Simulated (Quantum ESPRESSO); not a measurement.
**ZnS: polytypes and their gaps**

Polytypes differ only in how the bilayers stack. How do gap and energy follow the share h of hexagonal layers?

Calculated with Quantum ESPRESSO 7.5, PBEsol, GBRV 1.5 ultrasoft potentials, cutoff 680 eV, Fermi–Dirac smearing 0.02 eV, k-mesh 11×11×11, no spin polarisation, no spin-orbit coupling in one row; meshes follow the cell at fixed spacing.

The series also meant to hold 0.4 and 0.6667 (share of hexagonal layers); those runs didn't finish, missed their thresholds or give no value for this table.

| polytype | h | atoms | space group | in-plane a (Å) | gap (eV) | lowest empty level | energy above the first row (meV a formula unit) |
| --- | --- | --- | --- | --- | --- | --- | --- |
| 3C | 0 | 2 | F-43m | 3.7848 | 2.091 | at Γ | 0.0 |
| 8H | 0.25 | 16 | P6_3mc | 3.7833 | 2.108 | at Γ | 1.2 |
| 4H | 0.5 | 8 | P6_3mc | 3.7822 | 2.128 | at Γ | 2.4 |
| 2H | 1 | 4 | P6_3mc | 3.7792 | 2.161 | at Γ | 5.3 |

**Question.** Estimate the gap at h = 0.3333, a row left out above.

The gap is fitted as a line in h, over h = 0, 0.25 and 0.5. Rows of larger h or with the lowest empty level of another kind are set aside; among the rest its place may still shift.

A straight line through the 3 rows: the means are 0.25 for h and 2.109 for the gap, Σ(Δx)² = 0.125 and ΣΔxΔy = 0.00925, so the slope is 0.00925/0.125 = 0.074 and the intercept 2.109 − (0.074)(0.25) = 2.0905.

The line gives 2.115 eV. The run itself gives 2.114 eV, so the estimate misses by 0.001 eV, a rounding's worth.

With the withheld row included, the lowest energy is at h = 0, and all rows lie within 5.3 meV a formula unit; the meshes differ from cell to cell, so differences of a meV or two aren't resolved. Semilocal functionals give gaps that are too small, and the error differs from valley to valley, so the order of close valleys can be wrong too.

Wall times in the study that this comes from, which may hold more runs than are used here (Quantum ESPRESSO's pw.x, PBEsol, ZnS, cutoff 680.3 eV), on shared hosts:

| run | atoms | k-mesh | hardware | wall time |
| --- | --- | --- | --- | --- |
| cell relaxation, bands at fixed density and linear response | 2 | 11×11×11 | 8 MPI ranks of Arm Neoverse V1 | 83 s |
| cell relaxation and bands at fixed density | 16 | 10×10×2 | 8 MPI ranks of Arm Neoverse N1 | 59 min |
| cell relaxation, bands at fixed density and linear response | 12 | 10×10×2 | 8 MPI ranks of Arm Neoverse V1 | 62 min |
| cell relaxation, bands at fixed density and linear response | 8 | 10×10×3 | 8 MPI ranks of Arm Neoverse N1 | 37 min |
| cell relaxation, bands at fixed density and linear response | 4 | 10×10×6 | 8 MPI ranks of Arm Neoverse V1 | 6.5 min |
